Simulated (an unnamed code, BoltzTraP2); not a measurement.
**Sr2TeS (invented, alpha-NaFeO2 type): band edges, effective masses and transport**

How do electrons and holes move in Sr2TeS (invented, alpha-NaFeO2 type)? Find the band edges, their curvature and the transport coefficients against doping.

Main program and level: unnamed code; DFT LDA, scalar-relativistic, plane waves, PAW.

## 1. Starting point

Symmetry: R-3m, No. 166, trigonal system. Conventional cell: a = 4.533 Å, b = 4.533 Å, c = 22.205 Å, α = 90.00°, β = 90.00°, γ = 120.00°. Nearest to S lie 6 Sr at 3.20 to 3.21 Å. Te has 6 Sr at 3.20 to 3.21 Å nearest. Sr has 3 S at 3.20 to 3.21 Å and 3 Te at 3.20 to 3.21 Å nearest. Farther neighbours and most contacts between anions are not listed.

## 2. A first look on a coarse mesh

A cheap first run: it tells metal from semiconductor and sets the mesh and the occupations of what follows.

File input.yaml:

```yaml
crystal:
  lattice:
    - [2.266277, 1.308436, 7.40163]
    - [-2.266277, 1.308436, 7.40163]
    - [0.0, -2.616872, 7.40163]
  atoms:
    - { symbol: S, position: [1.0, 0.0, 0.0] }
    - { symbol: Te, position: [0.5, 0.5, 0.5] }
    - { symbol: Sr, position: [0.25, 0.25, 0.25] }
    - { symbol: Sr, position: [0.75, 0.75, 0.75] }
kpoints:
  mp_grid: { grid: [6, 6, 6] }
hamiltonian:
  xc: lda
scf:
  occupations: { method: gaussian, width: 0.1 }
output:
  forces: true
  stress: true
  eigenvalues: true
```

Started as:

```
dft run input.yaml --threads 2 --pin off --max-ram 5120MiB --backend cpu --events-out ev --progress --plain --runs-dir out
```

Numbers of over 12 decimals in the logs are rounded to 6 here.

The program printed:

```text
basis.fft_grid_basis auto: the FFT boxes are laid along the combinations [[1, 0, -1], [0, 1, -1], [0, 0, 1]] of the cell's own vectors, 4.533, 4.533 and 7.851 Å long. The dense box has 32×32×54 points. Along the cell's own vectors, as sized, it would have 54×54×54, 2.85 times as many. Of the 12 symmetry operations that the crystal satisfies within crystal.symmetry.tolerance (time reversal apart; of a slab, those that [...]
Engine: dft, x86_64-unknown-linux-gnu
Pseudopotentials: kind: paw
Pseudopotential: S, paw, valence charge 6, recommended cutoff 420 eV (normal), S.paw
Pseudopotential: Te, paw, valence charge 16, recommended cutoff 420 eV (normal), Te.paw
Pseudopotential: Sr, paw, valence charge 10, recommended cutoff 420 eV (normal), Sr.paw
Functional definition: SPW92
  exchange = slater_x
  correlation = pw_c
Crystal: 4 atoms, lattice volume = 131.687 Å³
Basis set: ecut = 420 eV, 2503 PW (Γ), FFT grids on a1−a3, a2−a3, a3
Bands: 26, of which v1, the nominal top of the filled ones, is band 21 counted from 1 (20 counted from 0)
Symmetry: 12 space group operations
Space group: R-3m (ITA 166), of the structure as read, at distance tolerance 5.1e-5 Å
k-points: 32 of 216
Non-local potential: S, projectors of the file, l = 0: 2, l = 1: 2, l = 2: 2
Non-local potential: Te, projectors of the file, l = 0: 2, l = 1: 2, l = 2: 2, l = 3: 2
Non-local potential: Sr, projectors of the file, l = 0: 3, l = 1: 2, l = 2: 2
PAW form: soft (Blöchl's): semilocal exchange-correlation on the pseudo side does not see the compensation charge
PAW frozen core: S, regenerated for the run's functional, and the local potential with it (the file was generated under x = pbe(κ = 0.804, μ = 0.219515), c = pbe(β = 0.066725))
PAW frozen core: Te, regenerated for the run's functional, and the local potential with it (the file was generated under x = pbe(κ = 0.804, μ = 0.219515), c = pbe(β = 0.066725))
PAW frozen core: Sr, regenerated for the run's functional, and the local potential with it (the file was generated under x = pbe(κ = 0.804, μ = 0.219515), c = pbe(β = 0.066725))
PAW one-centre angular grid: S, 110 points (default); XC on 64 Gauss nodes
PAW one-centre angular grid: Te, 590 points (default); XC on 64 Gauss nodes
PAW one-centre angular grid: Sr, 110 points (default); XC on 64 Gauss nodes
Initial density: superposition of atomic densities (neutral atoms: chi_scale 0, normalization atom), corrected by the library's trained network
Initial wavefunctions: pseudopotential atomic-orbital guess
Functional: x = slater, c = lda
SCF iter   1: F=—  HF=-14592.932473 eV  |F-HF|=—  |Δ(HF+E_count)|=         —  Δρ=5.04e-3  dr2=3.83e-2  ethr=1.77e-3  ⟨swp⟩=10.2  Hψ=4914  notcnv=0
preconditioner: auto → Resta (q_TF=auto, 2.255 Å⁻¹)  ε∞=2.7  [insulator: Δε(μ)=1.814 eV  Ē_g=13.186 eV  σ=0.100 eV  W_gap=1.00  n_scr=28 (ndim 8)  ℏωp=17.1 eV  f_vac=0.000  D(μ)=0.00/eV (n_scr^D=0)  ε∞_Penn≈2.7]
SCF iter   2: F=—  HF=-14592.922590 eV  |F-HF|=—  |Δ(HF+E_count)|=   9.88e-3  Δρ=2.38e-3  dr2=4.28e-3  ethr=9.13e-5  ⟨swp⟩=2.1  Hψ=1349  notcnv=0
SCF iter   3: F=—  HF=-14592.921808 eV  |F-HF|=—  |Δ(HF+E_count)|=   7.82e-4  Δρ=7.47e-4  dr2=5.85e-4  ethr=1.02e-5  ⟨swp⟩=2.3  Hψ=1278  notcnv=0
automatic band count: iteration 3 solves 25 bands in place of 26: the levels show a gap, and the empty bands left out lie too high to hold charge; the band table lists the bands solved (type scf.n_extra_bands for more)
SCF iter   4: F=—  HF=-14592.921743 eV  |F-HF|=—  |Δ(HF+E_count)|=   6.51e-5  Δρ=9.02e-5  dr2=1.31e-5  ethr=1.39e-6  ⟨swp⟩=2.0  Hψ=923  notcnv=0
SCF iter   5: F=—  HF=-14592.921744 eV  |F-HF|=—  |Δ(HF+E_count)|=   4.89e-7  Δρ=2.52e-5  dr2=5.15e-7  ethr=3.11e-8  ⟨swp⟩=2.4  Hψ=1184  notcnv=0
SCF iter   6: F=-14592.921744 eV  HF=-14592.921744 eV  |F-HF|=1.96e-8  |Δ(HF+E_count)|=   3.16e-7  Δρ=5.71e-6  dr2=3.84e-8  ethr=2.38e-10  ⟨swp⟩=9.2  Hψ=4258  notcnv=0
SCF 1 converged in 6 iterations: F = -14592.921744 eV  dr2 = 3.84e-8
  greatest PAW one-centre occupation: 0.999 electrons in one spin orbital (limit 2), on the Te atom at site 1 (counted from 0), in its partial waves of l = 2
SCF converged after 6 iterations
Free energy (F): -14592.921744 eV
Harris-Foulkes:  -14592.921744 eV  (|F-HF|=1.96e-8)
Internal energy: -14592.921744 eV  (E = F + TS)
E sigma→0 (E₀):  -14592.921744 eV
Fermi energy:    6.770962 eV
--- Per-component energies (eV) ---
  E_band       = -490.697029
  E_kinetic    = 778.717026
  E_local      = -3105.896444  (includes V_loc(G=0)·N_el)
  E_nonlocal   = 136.922736
  E_hartree    = 1346.275686
  E_xc         = -563.755490
  E_vxc        = -516.911651  (∫ρ·V_xc dr)
  E_paw        = -10273.687467  (= ΣΔE_a)
  E_vpaw       = -476.083730  (= ΣTr[D̂ρ^β])
  E_aug_tail   = -0.000221  (compensation charges beyond the density's cutoff)
  E_ewald      = -2912.917699
  E_core_change = 1.420130  (= ΣΔE_core)
  E_smearing   = -0.000000  (= −TS)
  E_closure    = 0.000000  (closes the sum)
  Σ components = -14592.921744   (vs F -14592.921744, Δ=0.00e0)
--- Forces (eV/Å), atoms counted from 1 ---
  atom   1  S      0.00000000     0.00000000    -0.00000000
  atom   2  Te     0.00000000     0.00000000     0.00000000
  atom   3  Sr     0.00000000    -0.00000000     1.25607418
  atom   4  Sr     0.00000000     0.00000000    -1.25607418
  max |Σ_I F_I| component: 5.26e-31 eV/Å
--- Stress (GPa, compression-positive) ---
       -2.908598       0.000000       0.000000
        0.000000      -2.908598       0.000000
        0.000000       0.000000      -2.994849
  P = ⅓ Tr σ = -2.9373 GPa (-29.373 kbar)
--- Band table (eV; the first three rows and the last of 32) ---
  k-point 0: bands = [... 17 lower, 4.7812, 5.8026, 5.8225, 5.8225, 8.5966, 9.3455, 9.4385, 9.4385]
  k-point 1: bands = [... 17 lower, 4.8100, 4.9242, 5.5421, 5.5934, 9.1217, 9.2501, 9.9913, 10.0280]
  k-point 2: bands = [... 17 lower, 4.4771, 4.8672, 5.0627, 5.2270, 8.7814, 9.6846, 10.2583, 11.0334]
  k-point 31: bands = [... 17 lower, 5.2074, 5.2074, 5.2329, 5.2329, 9.2402, 9.4261, 10.0354, 10.0354]
```

Run time: 1.8 s. Hardware: 2 threads of Intel Xeon 6975P-C (Granite Rapids), shared host; peak memory 0.47 GiB; 3.3 s of CPU time.

The column dr2 measures how far the density is from self-consistency, as an energy; F and HF (Harris–Foulkes) agree once it is small.

Numbers from this step:

| Property | Result |
| --- | --- |
| free energy | -14592.9217 eV |
| pressure | -2.937 GPa |
| energy per atom | -3648.2304 eV |
| volume per atom | 32.92 Å³ |
| VBM k | 0, 0, 0 |
| CBM k | 0, -0.5, -0.5 |
| gap on the ground-state mesh | 1.899 eV |
| direct gap on the ground-state mesh | 2.499 eV |

Force by atom:

```tsv
atom	x (eV/Å)	y (eV/Å)	z (eV/Å)	size
S1	0.00	0.00	0.00	0.00
Te2	0.00	0.00	0.00	0.00
Sr3	0.00	0.00	1.26	1.26
Sr4	0.00	0.00	-1.26	1.26
```

The cell starts stretched (-2.9 GPa), and the mesh shows a gap of 1.90 eV.

## 3. Rough relaxation

The start is far from rest, so a rough relaxation on the coarse mesh comes first.

Changes to input.yaml since step 2:

```diff
@@ -20 +20,6 @@
   eigenvalues: true
+relax:
+  adjacent_minimum: "off"
+  f_tol: 0.05
+  max_steps: 80
+  cell: { stress_tol: 0.5 }
```

The program printed:

```text
[...]
Crystal: 4 atoms, lattice volume = 131.687 Å³
Basis set: ecut = 420 eV, 2503 PW (Γ), FFT grids on a1−a3, a2−a3, a3
Bands: 26, of which v1, the nominal top of the filled ones, is band 21 counted from 1 (20 counted from 0)
Symmetry: 12 space group operations
[...]
k-points: 32 of 216
[...]
SCF iter   1: F=—  HF=-14592.932473 eV  |F-HF|=—  |Δ(HF+E_count)|=         —  Δρ=5.04e-3  dr2=3.83e-2  ethr=1.77e-3  ⟨swp⟩=10.2  Hψ=4914  notcnv=0
[...]
SCF iter   6: F=-14592.921744 eV  HF=-14592.921744 eV  |F-HF|=1.93e-8  |Δ(HF+E_count)|=   3.14e-7  Δρ=5.75e-6  dr2=3.90e-8  ethr=2.38e-10  ⟨swp⟩=12.3  Hψ=4883  notcnv=0
SCF 1 converged in 6 iterations: F = -14592.921744 eV  dr2 = 3.90e-8
[...]
relax step   1: F+E_penalty+E_count = -14592.92174423 eV  Δ(F+E_penalty+E_count) = +0.000e0 eV  max|allowed force component| = 1.256e0 eV/Å  Δτ_max = 0.0000 Å  P = -2.937 GPa  Ω = 131.687 Å³  (6 SCF iters, dr2 threshold 1.00e-7 eV, accepted)
Crystal: 4 atoms, lattice volume = 125.966 Å³
Basis set: ecut = 420 eV, 2467 PW (Γ), FFT grids on a1−a3, a2−a3, a3
[...]
iter 1 solved again at ethr=2.04e-4 eV; its pass at ethr=3.10e-3 eV (dr2=8.56e-2 eV) is discarded
[...]
SCF iter   7: F=-14593.236884 eV  HF=-14593.236884 eV  |F-HF|=1.38e-8  |Δ(HF+E_count)|=   2.35e-7  Δρ=4.45e-6  dr2=3.09e-8  ethr=9.52e-10  ⟨swp⟩=8.3  Hψ=4140  notcnv=0
SCF 2 converged in 7 iterations: F = -14593.236884 eV  dr2 = 3.09e-8
relax step   2: F+E_penalty+E_count = -14593.23688377 eV  Δ(F+E_penalty+E_count) = -3.151e-1 eV  max|allowed force component| = 1.547e-1 eV/Å  Δτ_max = 0.1950 Å  P = -2.158 GPa  Ω = 125.966 Å³  energy of the carried Pulay correction = +4.087e-4 eV  (7 SCF iters, dr2 threshold 4.00e-7 eV, accepted)
Crystal: 4 atoms, lattice volume = 122.008 Å³
Basis set: ecut = 420 eV, 2425 PW (Γ), FFT grids on a1−a3, a2−a3, a3
[...]
SCF iter   5: F=-14593.275901 eV  HF=-14593.275901 eV  |F-HF|=8.47e-9  |Δ(HF+E_count)|=   5.32e-8  Δρ=9.47e-6  dr2=8.75e-8  ethr=9.52e-10  ⟨swp⟩=9.6  Hψ=4645  notcnv=0
SCF 3 converged in 5 iterations: F = -14593.275901 eV  dr2 = 8.75e-8
relax step   3: F+E_penalty+E_count = -14593.27590109 eV  Δ(F+E_penalty+E_count) = -3.902e-2 eV  max|allowed force component| = 1.382e-1 eV/Å  Δτ_max = 0.0010 Å  P = -0.849 GPa  Ω = 122.008 Å³  energy of the carried Pulay correction = +7.022e-4 eV  (5 SCF iters, dr2 threshold 4.00e-7 eV, accepted)
[...]
relax step   4: F+E_penalty+E_count = -14593.28384449 eV  Δ(F+E_penalty+E_count) = -7.943e-3 eV  max|allowed force component| = 2.602e-2 eV/Å  Δτ_max = 0.0176 Å  P = +0.083 GPa  Ω = 119.639 Å³  energy of the carried Pulay correction = +8.823e-4 eV  (5 SCF iters, dr2 threshold 4.00e-7 eV, accepted)
[...]
SCF iter   4: F=-14593.283031 eV  HF=-14593.283031 eV  |F-HF|=7.64e-11  |Δ(HF+E_count)|=   2.57e-9  Δρ=7.78e-7  dr2=6.27e-10  ethr=9.52e-12  ⟨swp⟩=7.5  Hψ=3950  notcnv=0
SCF 5 converged in 4 iterations: F = -14593.283031 eV  dr2 = 6.27e-10
relax step   5: F+E_penalty+E_count = -14593.28303103 eV  Δ(F+E_penalty+E_count) = +8.135e-4 eV  max|allowed force component| = 2.599e-2 eV/Å  Δτ_max = 0.0000 Å  P = +0.081 GPa  Ω = 119.639 Å³  stress off target by 8.51e-2 GPa  SCF on the basis re-selected at this cell (its energy is not comparable with the rows above)  (4 SCF iters)
basis re-selected at this cell: Δ(F+E_penalty+E_count) = +8.135e-4 eV, ΔP = -0.002 GPa vs the last step (what re-selecting the basis moved, of the pressure what is left beyond the Pulay correction that the steps carried, after the strain that the cell walked since its last selection, with what the two solves' SCF thresholds leave and, on support functions, any second-order correction that the steps lacked; it is no measure of the basis error at this ecutwfc). The dense FFT grid was sized anew with the basis: this SCF ran on 30×30×54 points, the steps before it on 32×32×54, so part of this shift can come from that change (see relax.cell in the input reference). [rest of the remark cut]
SCF converged after 4 iterations
Free energy (F): -14593.283031 eV
[...]
Internal energy: -14593.283031 eV  (E = F + TS)
E sigma→0 (E₀):  -14593.283031 eV
Fermi energy:    7.906226 eV
[...]
--- Forces (eV/Å), atoms counted from 1 ---
  atom   1  S      0.00000000     0.00000000     0.00000000
  atom   2  Te    -0.00000000    -0.00000000    -0.00000000
  atom   3  Sr     0.00000000     0.00000000     0.02598638
  atom   4  Sr     0.00000000    -0.00000000    -0.02598638
  max |Σ_I F_I| component: 3.47e-18 eV/Å
--- Stress (GPa, compression-positive) ---
        0.079132       0.000000      -0.000000
        0.000000       0.079132      -0.000000
       -0.000000      -0.000000       0.085116
  P = ⅓ Tr σ = 0.0811 GPa (0.811 kbar)
--- Band table (eV; the first three rows and the last of 32) ---
  k-point 0: bands = [... 17 lower, 5.2801, 6.7568, 7.2404, 7.2404, 9.8345, 10.4411, 10.4411, 10.5087, ... 1 higher]
  k-point 1: bands = [... 17 lower, 5.3026, 6.1765, 6.5036, 6.9751, 10.1263, 10.4030, 11.0557, 11.0730, ... 1 higher]
  k-point 2: bands = [... 17 lower, 5.3254, 5.3276, 5.9704, 6.6062, 9.7699, 10.6683, 11.5698, 11.9734, ... 1 higher]
  k-point 31: bands = [... 17 lower, 5.4088, 5.4088, 6.8931, 6.8931, 10.4318, 10.4803, 11.0395, 11.0395, ... 1 higher]
--- Relaxed structure (4 steps of the walk, 4 accepted, 1 SCFs on fresh bases) ---
  F+E_penalty+E_count = -14593.28303103 eV   max|allowed force component| = 2.599e-2 eV/Å   (the final SCF, on the basis selected at the relaxed cell)
  cell:  # Å, volume = 119.6393 Å³
    - [2.187858, 1.263160, 7.215147]
    - [-2.187858, 1.263160, 7.215147]
    - [0, -2.526320, 7.215147]
  atoms:
    - { symbol: S, position: [1.0, -5.551115123125783e-17, -5.551115123125783e-17] }
    - { symbol: Te, position: [0.500000, 0.500000, 0.500000] }
    - { symbol: Sr, position: [0.257943, 0.257943, 0.257943] }
    - { symbol: Sr, position: [0.742057, 0.742057, 0.742057] }
```

It took 8.9 s on 2 threads; peak memory 0.49 GiB.

The steps of the relaxation:

```tsv
step	energy less that of the first step (eV)	largest force component (eV/Å)	pressure (GPa)	volume (Å³)
1	0.0000	1.2561	-2.94	131.69
2	-0.3151	0.1547	-2.16	125.97
3	-0.3542	0.1382	-0.85	122.01
4	-0.3621	0.0260	0.08	119.64
5*	-0.3613	0.0260	0.08	119.64
```

Relaxation steps marked * repeat the geometry before them on a plane-wave basis chosen anew for their cell, so energy and pressure can jump there.

The run keeps the 12 symmetry operations that it works with, so distortions that break them were not tested.

```tsv
conventional cell, symmetrised	before	after	change
a (Å)	4.533	4.376	-3.5 %
b (Å)	4.533	4.376	-3.5 %
c (Å)	22.205	21.645	-2.5 %
volume (Å³/atom)	32.92	29.91	-9.1 %
```

The atoms that moved most (Å, as changes of fractional coordinates times the final cell):

```tsv
atom	dx	dy	dz	length
Sr4	0.000	0.000	-0.172	0.172
Sr3	0.000	0.000	0.172	0.172
```

Final coordinates:

```xyz
4
Lattice="2.1879 1.2632 7.2151 -2.1879 1.2632 7.2151 0.0000 -2.5263 7.2151" Properties=species:S:1:pos:R:3 pbc="T T T"
S     2.1879    1.2632    7.2151
Te    0.0000    0.0000   10.8227
Sr    0.0000    0.0000    5.5833
Sr    0.0000    0.0000   16.0622
```

This step gave:

* free energy: -14593.2830 eV
* pressure: 0.08113 GPa
* energy per atom: -3648.3208 eV
* volume per atom: 29.91 Å³
* gap on the ground-state mesh: 1.335 eV
* direct gap on the ground-state mesh: 2.016 eV

The relaxation ends with a largest force component of 0.026 eV/Å and a pressure of 0.08 GPa.

(Part 1 of 3 ends here.)

[Launcher and loader lines and one remark on files are left out of these logs.]

[Logs are printed without paths, hosts, clocks, repeated set-up lines and the standing remarks that a program may print on its own settings, such as how far it seeks lower states.]

[Hosts, paths, dates, database ids (printed as entryN), source tags and the programs' standing remarks are cut or masked in the printed files.]
